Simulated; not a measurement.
# Simulated STM of Pd(111)-(√3×√3)R30°-Mn surface alloy

Wanted: filled- and empty-state images of Pd(111)-(√3×√3)R30°-Mn surface alloy.

Main program and level: unnamed code; plane-wave DFT, LDA, built-in PAW, in the first sound run; inputs show where later runs differ.

### 1. Starting point

The cell holds 12 atoms: 11 Pd and 1 Mn. Its edges and angles: a = 4.764 Å, b = 4.764 Å, c = 24.038 Å, α = 90.0°, β = 90.0°, γ = 60.0°. Vacuum lies along c.

Structure file:

```cif
data_structure
_symmetry_space_group_name_H-M 'P 1'
_symmetry_Int_Tables_number 1
_cell_length_a 4.7643
_cell_length_b 4.7643
_cell_length_c 24.0377
_cell_angle_alpha 90.000
_cell_angle_beta 90.000
_cell_angle_gamma 60.000
_cell_volume 472.51
loop_
_atom_site_label
_atom_site_type_symbol
_atom_site_fract_x
_atom_site_fract_y
_atom_site_fract_z
_atom_site_occupancy
Pd1 Pd 0.00000 0.00000 0.35361 1
Pd2 Pd 0.33333 0.33333 0.35361 1
Pd3 Pd 0.66667 0.66667 0.35361 1
Pd4 Pd 0.00000 0.66667 0.44704 1
Pd5 Pd 0.33333 0.00000 0.44704 1
Pd6 Pd 0.66667 0.33333 0.44704 1
Pd7 Pd 0.00000 0.33333 0.54048 1
Pd8 Pd 0.33333 0.66667 0.54048 1
Pd9 Pd 0.66667 0.00000 0.54048 1
Pd10 Pd 0.00000 0.00000 0.63391 1
Pd11 Pd 0.33333 0.33333 0.63391 1
Mn12 Mn 0.66667 0.66667 0.64639 1
```

### 2. Relaxation

The structure is relaxed first, because levels and dipoles at a surface follow the positions of the outer atoms.

input.yaml reads:

```yaml
crystal:
  lattice:
    - [4.7642575497, 0.0, 0.0]
    - [2.3821287749, 4.1259680682, 0.0]
    - [0.0, 0.0, 24.0376776414]
  atoms:
    - { symbol: Pd, position: [0.0, 0.0, 0.3536115313] }
    - { symbol: Pd, position: [0.33333333, 0.33333333, 0.3536115313] }
    - { symbol: Pd, position: [0.66666667, 0.66666667, 0.3536115313] }
    - { symbol: Pd, position: [0.0, 0.66666667, 0.4470437081] }
    - { symbol: Pd, position: [0.33333333, 0.0, 0.4470437081] }
    - { symbol: Pd, position: [0.66666667, 0.33333333, 0.4470437081] }
    - { symbol: Pd, position: [0.0, 0.33333333, 0.5404758849] }
    - { symbol: Pd, position: [0.33333333, 0.66666667, 0.5404758849] }
    - { symbol: Pd, position: [0.66666667, 0.0, 0.5404758849] }
    - { symbol: Pd, position: [0.0, 0.0, 0.6339080617] }
    - { symbol: Pd, position: [0.33333333, 0.33333333, 0.6339080617] }
    - { symbol: Mn, position: [0.66666667, 0.66666667, 0.6463884687], spin: 3.5 }
magnetization:
  spin_polarized: true
kpoints:
  mp_grid: { grid: [7, 7, 1] }
hamiltonian:
  xc: lda
scf:
  occupations: { method: fermi_dirac, width: 0.1 }
  convergence: { dr2_threshold: 1.0e-08 }
efield:
  axis: 3
  dipole_correction: true
  ramp_position: 0.97
  ramp_width: 0.06
relax:
  f_tol: 0.015
  max_steps: 90
  constraints: [{ sites: [0, 1, 2, 3, 4, 5] }]
output:
  write_potential: true
  write_density: true
  volumetric_format: npy
```

On the command line:

```sh
dft run input.yaml --threads 8 --pin off --max-ram 12288MiB --backend cpu --events-out ev --progress --plain --runs-dir out
```

Numbers of over 12 decimals in the logs are rounded to 6 here.

The program printed:

```text
Engine: dft, aarch64-unknown-linux-gnu
Pseudopotentials: kind: paw
Pseudopotential: Pd, paw, valence charge 18, recommended cutoff 420 eV (normal), Pd.paw
Pseudopotential: Mn, paw, valence charge 15, recommended cutoff 420 eV (normal), Mn.paw
Functional definition: SPW92
  exchange = slater_x
  correlation = pw_c
Crystal: 12 atoms, lattice volume = 472.513 Å³
Basis set: ecut = 420 eV, 9159 PW (Γ)
Bands: 130, of which v1, the nominal top of the filled ones, is band 107 counted from 1 (106 counted from 0)
Symmetry: 6 space group operations
k-points: 8 of 49 (time reversal used)
Non-local potential: Pd, projectors of the file, l = 0: 2, l = 1: 2, l = 2: 2, l = 3: 1
Non-local potential: Mn, projectors of the file, l = 0: 3, l = 1: 2, l = 2: 3, l = 3: 1
PAW form: soft (Blöchl's): semilocal exchange-correlation on the pseudo side does not see the compensation charge
PAW frozen core: Pd, regenerated for the run's functional, and the local potential with it (the file was generated under x = pbe(κ = 0.804, μ = 0.219515), c = pbe(β = 0.066725))
PAW frozen core: Mn, regenerated for the run's functional, and the local potential with it (the file was generated under x = pbe(κ = 0.804, μ = 0.219515), c = pbe(β = 0.066725))
PAW one-centre angular grid: Pd, 590 points (default); XC on 64 Gauss nodes
PAW one-centre angular grid: Mn, 590 points (default); XC on 64 Gauss nodes
Initial density: superposition of atomic densities (neutral atoms: chi_scale 0, normalization atom)
Starting moments: Σ|m| = 3.5 μB on 1 of 12 sites
Initial wavefunctions: pseudopotential atomic-orbital guess
Functional: x = slater, c = lda
SCF iter   1: F=—  HF=-79142.798826 eV  |F-HF|=—  |Δ(HF+E_count)|=         —  Δρ=6.33e-2 (↑6.18e-2 ↓6.33e-2)  dr2=1.44e2  dr2_m=1.65e-1  M=4.032 μB ∫|m|=4.173 μB  β_m=1.00  ethr=3.10e-3  p=0.000 e·Å  D=9.58e-8 V/Å  ΔV_dip=-0.00 eV  dr2_dipole=1.49e1  V_vac-E_F(+/−)=2.90/2.90 eV  ⟨swp⟩=7.4  Hψ=8592  notcnv=0  defer=51
Mixer restart at iter 1: flushing history
efield: sawtooth ramp at fractional position 0.9700 (set: `efield.ramp_position`, or a place that a band, a saddle search or an elastic batch's reference lends), width 0.0600; the density the first Hamiltonian is built on has a dipole p = 0.000 e·Å; the dipole correction subtracts the counter field D = 9.58e-8 V/Å, which shifts the + side's vacuum level by -0.00 eV against the − side's; the planar-averaged density in the ramp window peaks in size at 1.0e-6 e/Å³
preconditioner: auto → LDOS  [metal: Δε(μ)=0.006 eV  Ē_g=5.970 eV  σ=0.100 eV  W_gap=0.02  n_scr=108 (ndim 8)  ℏωp=18.5 eV  f_vac=0.578  D(μ)=19.60/eV (n_scr^D=152)]
spin=Collinear: LDOS preconditioning applied to the charge; magnetization (m = ρ↑ − ρ↓) channel mixes plain (no charge-response kernel on spin).
SCF iter   2: F=—  HF=-79128.685962 eV  |F-HF|=—  |Δ(HF+E_count)|=    1.41e1  Δρ=2.86e-2 (↑2.86e-2 ↓2.46e-2)  dr2=3.84e1  dr2_m=1.17e-1  M=4.419 μB ∫|m|=4.589 μB  β_m=0.38  ethr=3.10e-3  p=0.007 e·Å  D=2.51e-3 V/Å  ΔV_dip=-0.06 eV  dr2_dipole=5.03e0  V_vac-E_F(+/−)=3.68/3.73 eV  ⟨swp⟩=2.6  Hψ=4207  notcnv=0  defer=105
density mixer auto → msr1: a metal under ldos (density of states about μ 2.64 of a free-electron gas's, 108 screened modes)
SCF iter   3: F=—  HF=-79126.845980 eV  |F-HF|=—  |Δ(HF+E_count)|=    1.84e0  Δρ=9.92e-3 (↑9.92e-3 ↓7.86e-3)  dr2=3.98e0  dr2_m=6.10e-2  M=4.727 μB ∫|m|=4.846 μB  β_m=0.45  ethr=3.10e-3  p=0.016 e·Å  D=6.14e-3 V/Å  ΔV_dip=-0.15 eV  dr2_dipole=3.44e-1  V_vac-E_F(+/−)=4.45/4.59 eV  ⟨swp⟩=2.2  Hψ=3558  notcnv=0  defer=127
SCF iter   4: F=—  HF=-79127.005791 eV  |F-HF|=—  |Δ(HF+E_count)|=   1.60e-1  Δρ=3.66e-3 (↑3.39e-3 ↓3.66e-3)  dr2=6.35e-1  dr2_m=2.40e-2  M=4.847 μB ∫|m|=4.936 μB  β_m=0.53  ethr=1.87e-3  p=0.031 e·Å  D=1.18e-2 V/Å  ΔV_dip=-0.28 eV  dr2_dipole=7.20e-3  V_vac-E_F(+/−)=4.80/5.08 eV  ⟨swp⟩=2.3  Hψ=2339  notcnv=0  defer=120
SCF iter   5: F=—  HF=-79127.072516 eV  |F-HF|=—  |Δ(HF+E_count)|=   6.67e-2  Δρ=2.04e-3 (↑1.40e-3 ↓2.04e-3)  dr2=9.15e-2  dr2_m=5.62e-3  M=4.893 μB ∫|m|=4.971 μB  β_m=0.62  ethr=2.98e-4  p=0.052 e·Å  D=1.99e-2 V/Å  ΔV_dip=-0.48 eV  dr2_dipole=3.96e-3  V_vac-E_F(+/−)=5.02/5.50 eV  ⟨swp⟩=1.9  Hψ=2362  notcnv=0  defer=134
SCF iter   6: F=—  HF=-79127.074005 eV  |F-HF|=—  |Δ(HF+E_count)|=         —  Δρ=8.39e-4 (↑5.64e-4 ↓8.39e-4)  dr2=1.97e-2  dr2_m=3.90e-4  M=4.880 μB ∫|m|=4.958 μB  β_m=0.62  ethr=4.29e-5  p=0.063 e·Å  D=2.41e-2 V/Å  ΔV_dip=-0.58 eV  dr2_dipole=4.61e-3  V_vac-E_F(+/−)=5.09/5.67 eV  ⟨swp⟩=2.2  Hψ=3129  notcnv=0  defer=136
SCF iter   7: F=—  HF=-79127.074041 eV  |F-HF|=—  |Δ(HF+E_count)|=   3.64e-5  Δρ=3.41e-4 (↑2.65e-4 ↓3.41e-4)  dr2=4.00e-3  dr2_m=1.29e-4  M=4.858 μB ∫|m|=4.939 μB  β_m=0.78  ethr=9.26e-6  p=0.064 e·Å  D=2.46e-2 V/Å  ΔV_dip=-0.59 eV  dr2_dipole=8.78e-4  V_vac-E_F(+/−)=5.07/5.66 eV  ⟨swp⟩=1.8  Hψ=2532  notcnv=0  defer=137
SCF iter   8: F=—  HF=-79127.074495 eV  |F-HF|=—  |Δ(HF+E_count)|=   4.54e-4  Δρ=2.26e-4 (↑2.26e-4 ↓1.75e-4)  dr2=8.86e-4  dr2_m=7.43e-5  M=4.838 μB ∫|m|=4.925 μB  β_m=0.69  ethr=1.88e-6  p=0.064 e·Å  D=2.45e-2 V/Å  ΔV_dip=-0.59 eV  dr2_dipole=6.27e-5  V_vac-E_F(+/−)=5.07/5.66 eV  ⟨swp⟩=1.8  Hψ=2693  notcnv=0  defer=140
SCF iter   9: F=—  HF=-79127.074433 eV  |F-HF|=—  |Δ(HF+E_count)|=   6.20e-5  Δρ=9.56e-5 (↑7.50e-5 ↓9.56e-5)  dr2=5.12e-5  dr2_m=2.41e-5  M=4.817 μB ∫|m|=4.912 μB  β_m=0.75  ethr=4.16e-7  p=0.064 e·Å  D=2.46e-2 V/Å  ΔV_dip=-0.59 eV  dr2_dipole=1.04e-6  V_vac-E_F(+/−)=5.06/5.65 eV  ⟨swp⟩=2.1  Hψ=2998  notcnv=0  defer=141
SCF iter  10: F=—  HF=-79127.074457 eV  |F-HF|=—  |Δ(HF+E_count)|=   2.37e-5  Δρ=5.94e-5 (↑5.94e-5 ↓4.05e-5)  dr2=1.30e-5  dr2_m=8.66e-6  M=4.811 μB ∫|m|=4.910 μB  β_m=0.81  ethr=2.40e-8  p=0.064 e·Å  D=2.44e-2 V/Å  ΔV_dip=-0.59 eV  dr2_dipole=1.05e-9  V_vac-E_F(+/−)=5.06/5.65 eV  ⟨swp⟩=2.2  Hψ=3357  notcnv=0  defer=140
SCF iter  11: F=—  HF=-79127.074467 eV  |F-HF|=—  |Δ(HF+E_count)|=   1.02e-5  Δρ=4.12e-5 (↑2.79e-5 ↓4.12e-5)  dr2=1.47e-5  dr2_m=3.49e-6  M=4.802 μB ∫|m|=4.907 μB  β_m=0.74  ethr=6.11e-9  p=0.064 e·Å  D=2.45e-2 V/Å  ΔV_dip=-0.59 eV  dr2_dipole=2.06e-6  V_vac-E_F(+/−)=5.06/5.65 eV  ⟨swp⟩=2.1  Hψ=3613  notcnv=0  defer=140
SCF iter  12: F=—  HF=-79127.074466 eV  |F-HF|=—  |Δ(HF+E_count)|=   1.36e-6  Δρ=1.91e-5 (↑1.91e-5 ↓1.55e-5)  dr2=4.69e-6  dr2_m=9.88e-7  M=4.795 μB ∫|m|=4.906 μB  β_m=0.74  ethr=6.11e-9  p=0.064 e·Å  D=2.45e-2 V/Å  ΔV_dip=-0.59 eV  dr2_dipole=6.42e-9  V_vac-E_F(+/−)=5.06/5.65 eV  ⟨swp⟩=2.7  Hψ=3851  notcnv=0  defer=141
[...]
SCF iter   4: F=—  HF=-79127.500306 eV  |F-HF|=—  |Δ(HF+E_count)|=   4.62e-5  Δρ=8.22e-5 (↑8.22e-5 ↓6.13e-5)  dr2=1.08e-4  dr2_m=7.54e-6  M=4.377 μB ∫|m|=4.861 μB  β_m=0.46  ethr=3.21e-7  p=0.044 e·Å  D=1.68e-2 V/Å  ΔV_dip=-0.40 eV  dr2_dipole=2.14e-5  V_vac-E_F(+/−)=5.24/5.64 eV  ⟨swp⟩=1.4  Hψ=2272  notcnv=0  defer=151
SCF iter   5: F=—  HF=-79127.500299 eV  |F-HF|=—  |Δ(HF+E_count)|=   7.02e-6  Δρ=2.36e-5 (↑2.36e-5 ↓2.24e-5)  dr2=1.56e-5  dr2_m=9.34e-7  M=4.377 μB ∫|m|=4.861 μB  β_m=0.58  ethr=5.06e-8  p=0.044 e·Å  D=1.68e-2 V/Å  ΔV_dip=-0.40 eV  dr2_dipole=1.34e-6  V_vac-E_F(+/−)=5.24/5.64 eV  ⟨swp⟩=2.2  Hψ=3112  notcnv=0  defer=151
SCF iter   6: F=—  HF=-79127.500302 eV  |F-HF|=—  |Δ(HF+E_count)|=   2.93e-6  Δρ=1.27e-5 (↑1.27e-5 ↓1.24e-5)  dr2=4.01e-6  dr2_m=1.53e-7  M=4.378 μB ∫|m|=4.860 μB  β_m=0.51  ethr=7.35e-9  p=0.044 e·Å  D=1.68e-2 V/Å  ΔV_dip=-0.40 eV  dr2_dipole=2.48e-11  V_vac-E_F(+/−)=5.24/5.64 eV  ⟨swp⟩=2.1  Hψ=3142  notcnv=0  defer=151
SCF iter   7: F=—  HF=-79127.500302 eV  |F-HF|=—  |Δ(HF+E_count)|=   2.46e-7  Δρ=8.04e-6 (↑8.04e-6 ↓5.99e-6)  dr2=1.40e-6  dr2_m=7.58e-8  M=4.379 μB ∫|m|=4.860 μB  β_m=0.71  ethr=1.88e-9  p=0.044 e·Å  D=1.68e-2 V/Å  ΔV_dip=-0.40 eV  dr2_dipole=7.29e-9  V_vac-E_F(+/−)=5.24/5.64 eV  ⟨swp⟩=2.2  Hψ=2887  notcnv=0  defer=151
SCF iter   8: F=—  HF=-79127.500302 eV  |F-HF|=—  |Δ(HF+E_count)|=   3.56e-7  Δρ=4.66e-6 (↑4.66e-6 ↓3.37e-6)  dr2=3.79e-7  dr2_m=2.41e-8  M=4.379 μB ∫|m|=4.860 μB  β_m=0.60  ethr=6.57e-10  p=0.044 e·Å  D=1.68e-2 V/Å  ΔV_dip=-0.40 eV  dr2_dipole=1.29e-8  V_vac-E_F(+/−)=5.24/5.64 eV  ⟨swp⟩=2.1  Hψ=3051  notcnv=0  defer=151
SCF iter   9: F=—  HF=-79127.500302 eV  |F-HF|=—  |Δ(HF+E_count)|=   2.97e-9  Δρ=2.28e-6 (↑2.28e-6 ↓1.56e-6)  dr2=3.83e-8  dr2_m=8.59e-9  M=4.379 μB ∫|m|=4.859 μB  β_m=0.67  ethr=1.78e-10  p=0.044 e·Å  D=1.68e-2 V/Å  ΔV_dip=-0.40 eV  dr2_dipole=4.58e-12  V_vac-E_F(+/−)=5.24/5.64 eV  ⟨swp⟩=2.1  Hψ=2982  notcnv=0  defer=151
SCF iter  10: F=—  HF=-79127.500302 eV  |F-HF|=—  |Δ(HF+E_count)|=   4.60e-9  Δρ=1.29e-6 (↑1.29e-6 ↓1.11e-6)  dr2=1.92e-8  dr2_m=4.14e-9  M=4.380 μB ∫|m|=4.859 μB  β_m=0.61  ethr=1.80e-11  p=0.044 e·Å  D=1.68e-2 V/Å  ΔV_dip=-0.40 eV  dr2_dipole=6.07e-11  V_vac-E_F(+/−)=5.24/5.64 eV  ⟨swp⟩=3.1  Hψ=4341  notcnv=0  defer=151
SCF iter  11: F=-79127.500302 eV  HF=-79127.500302 eV  |F-HF|=5.52e-9  |Δ(HF+E_count)|=  5.24e-10  Δρ=7.06e-7 (↑7.06e-7 ↓6.99e-7)  dr2=8.10e-9  dr2_m=1.85e-9  M=4.380 μB ∫|m|=4.859 μB  ethr=4.69e-12  p=0.044 e·Å  D=1.68e-2 V/Å  ΔV_dip=-0.40 eV  dr2_dipole=1.60e-11  V_vac-E_F(+/−)=5.24/5.64 eV  ⟨swp⟩=6.9  Hψ=12886  notcnv=0
SCF 5 converged in 11 iterations: F = -79127.500302 eV  dr2 = 8.10e-9
relax step   5: F+E_penalty+E_count = -79127.50030212 eV  Δ(F+E_penalty+E_count) = -1.025e-3 eV  max|allowed force component| = 3.757e-3 eV/Å  Δτ_max = 0.0173 Å  (11 SCF iters, accepted)
NSCF: frozen V_eff on 8 k-points
the band table was solved once a step of the walk had ended and its energy, with any forces and stress, was formed, with the checks that follow a solve (10169 applications of the Hamiltonian). They found nothing against the state; the energy, forces and stress were not computed again (output.eigenvalues in the input reference)
WARN: The output density's exchange-correlation potential varies sharply where the density is thin. Do not read a vacuum level from v_tot or v_xc, or from such a field of the output density. On a cell that repeats whose density bears no net charge and no dipole along the vacuum's axis use v_es (v_loc + v_h of the components); under efield.dipole_correction with no amplitude use v_es + v_field, which holds any externa [...]
SCF converged after 11 iterations
Magnetization: 4.3798 μB (108.6899 up, 104.3101 down)
Absolute magnetization: 4.8611 μB (∫|ρ↑−ρ↓|, with the PAW one-centre terms)
Spin contamination: 1.0880 ħ² per cell (⟨S²⟩ above its minimum at these occupations)
Per-site moments (μB) at R_I (Å): [(-0.029408, 1.134641), (-0.029408, 1.134641), (-0.044682, 1.134641), (-0.030466, 1.116986), (-0.030466, 1.116986), (-0.030466, 1.116986), (0.089142, 1.073546), (0.089142, 1.073546), (0.089142, 1.073546), (0.075443, 1.109449), (0.075443, 1.109449), (3.837264, 1.073546)]
Free energy (F): -79127.500302 eV
Harris-Foulkes:  -79127.500302 eV  (|F-HF|=5.52e-9)
Internal energy: -79126.861347 eV  (E = F + TS)
E sigma→0 (E₀):  -79127.180824 eV
Entropy (-TS):   -0.638955 eV (-53.246 meV/atom)
Fermi energy:    3.766131 eV
Dipole field:    D = 0.016780 V/Å  (p = 0.043818 e·Å, saw-weighted, corrected)
Work function:   Φ+ = 5.2397 eV   Φ− = 5.6430 eV
Levels:          The Fermi level and band energies are counted from a zero that moves with the ramp; work functions are not
--- Per-component energies (eV) ---
  E_band       = -5050.935333
  E_kinetic    = 5949.033682
  E_local      = -368900.167967  (includes V_loc(G=0)·N_el)
  E_nonlocal   = 2707.347658
  E_hartree    = 180805.486723
  E_xc         = -1950.195279
  E_vxc        = -2460.582978  (∫ρ·V_xc dr)
  E_paw        = -41098.954737  (= ΣΔE_a)
  E_vpaw       = -3958.402228  (= ΣTr[D̂ρ^β])
  E_aug_tail   = 0.002311  (compensation charges beyond the density's cutoff)
  E_efield     = 0.000368  (sawtooth field / dipole correction)
  E_vefield    = 0.884148  (∫n·V_field dr)
  E_ewald      = 143352.713872
  E_core_change = 7.872025  (= ΣΔE_core)
  E_smearing   = -0.638955  (= −TS)
  E_closure    = -0.000000  (closes the sum)
  Σ components = -79127.500302   (vs F -79127.500302, Δ=0.00e0)
--- Forces (eV/Å), atoms counted from 1 ---
  atom   1  Pd     0.00000000     0.00000000     0.27559535
  atom   2  Pd     0.00000000     0.00000000     0.27559535
  atom   3  Pd     0.00000000    -0.00000000     0.27095039
  atom   4  Pd     0.00766450    -0.00000000    -0.27563815
  atom   5  Pd    -0.00383225     0.00663766    -0.27563815
  atom   6  Pd    -0.00383225    -0.00663766    -0.27563815
  atom   7  Pd     0.00187840    -0.00325348     0.00109217
  atom   8  Pd    -0.00375680     0.00000000     0.00109217
  atom   9  Pd     0.00187840     0.00325348     0.00109217
  atom  10  Pd     0.00000000     0.00000000     0.00105148
  atom  11  Pd    -0.00000000    -0.00000000     0.00105148
  atom  12  Mn    -0.00000000    -0.00000000    -0.00031785
  max |Σ_I F_I| component: 2.88e-4 eV/Å
--- Band table (eV; the first three rows and the last of 16) ---
  k-point 0 ↑: bands = [... 103 lower, 3.3955, 3.4715, 3.4785, 3.4785, 3.5294, 3.5294, 3.6579, 3.6579, ... 19 higher]
  k-point 1 ↑: bands = [... 103 lower, 3.3585, 3.4275, 3.4636, 3.5115, 3.5765, 3.6415, 3.6985, 3.7853, ... 19 higher]
  k-point 2 ↑: bands = [... 103 lower, 3.4345, 3.5497, 3.5681, 3.5923, 3.6667, 3.8198, 3.8718, 3.8996, ... 19 higher]
  k-point 7 ↓: bands = [... 103 lower, 3.5422, 3.7122, 3.7378, 3.8086, 4.0884, 4.1145, 4.6607, 4.9974, ... 19 higher]
--- Relaxed structure (5 steps of the walk, 5 accepted, 0 SCFs on fresh bases) ---
  F+E_penalty+E_count = -79127.50030212 eV   max|allowed force component| = 3.757e-3 eV/Å
  atoms:
    - { symbol: Pd, position: [0.0, 0.0, 0.353612] }
    - { symbol: Pd, position: [0.333333, 0.333333, 0.353612] }
    - { symbol: Pd, position: [0.666667, 0.666667, 0.353612] }
    - { symbol: Pd, position: [1.6666666935449825e-9, 0.666667, 0.447044] }
    - { symbol: Pd, position: [0.333333, 1.666666675041265e-9, 0.447044] }
    - { symbol: Pd, position: [0.666667, 0.333333, 0.447044] }
    - { symbol: Pd, position: [-0.00237487, 0.335708, 0.538455] }
    - { symbol: Pd, position: [0.335708, 0.666667, 0.538455] }
    - { symbol: Pd, position: [0.666667, -0.00237487, 0.538455] }
    - { symbol: Pd, position: [0, 0, 0.628585] }
    - { symbol: Pd, position: [0.333333, 0.333333, 0.628585] }
    - { symbol: Mn, position: [0.666667, 0.666667, 0.624591] }
```

Wall time 2.1 min (8 threads of Arm Neoverse V1, shared host); peak memory 2.6 GiB.

Relaxation path:

| step | energy less that of the first step (eV) | largest force component (eV/Å) |
| --- | --- | --- |
| 1 | 0.0000 | 1.2307 |
| 2 | -0.2489 | 0.9310 |
| 3 | -0.3898 | 0.3617 |
| 4 | -0.4248 | 0.0506 |
| 5 | -0.4258 | 0.0038 |

Forces are held to the 6 operations that the run works with; a distortion that breaks them can't arise in this run.

The atoms that moved most (Å):

| atom | dx | dy | dz | length |
| --- | --- | --- | --- | --- |
| Mn12 | 0.000 | 0.000 | -0.524 | 0.524 |
| Pd11 | 0.000 | 0.000 | -0.128 | 0.128 |
| Pd10 | 0.000 | 0.000 | -0.128 | 0.128 |
| Pd8 | 0.011 | 0.000 | -0.049 | 0.050 |
| Pd9 | -0.006 | -0.010 | -0.049 | 0.050 |
| Pd7 | -0.006 | 0.010 | -0.049 | 0.050 |

Numbers from this step:

```
energy at zero smearing        : -79127.1808 eV
total moment                   : 4.380 μB
work function, upper face      : 5.240 eV
work function, lower face      : 5.643 eV
dipole along the normal        : 0.04382 e·Å
step between the vacuum levels : -0.4034 eV
```

Site moment by atom:

| atom | site moment (μB) |
| --- | --- |
| Pd1 | -0.03 |
| Pd2 | -0.03 |
| Pd3 | -0.04 |
| Pd4 | -0.03 |
| Pd5 | -0.03 |
| Pd6 | -0.03 |
| Pd7 | 0.09 |
| Pd8 | 0.09 |
| Pd9 | 0.09 |
| Pd10 | 0.08 |
| Pd11 | 0.08 |
| Mn12 | 3.84 |

The relaxation took 5 steps and lowered the energy by 0.43 eV; the largest force on the free atoms ends at 0.0038 eV/Å.

The work function of the upper face is 5.24 eV.

[end of part 1 of 4]

[Logs are printed without paths, hosts, clocks, repeated set-up lines and the standing remarks that a program may print on its own settings, such as how far it seeks lower states.]

[Hosts, paths, dates, database ids (printed as entryN), source tags and the programs' standing remarks are cut or masked in the printed files.]
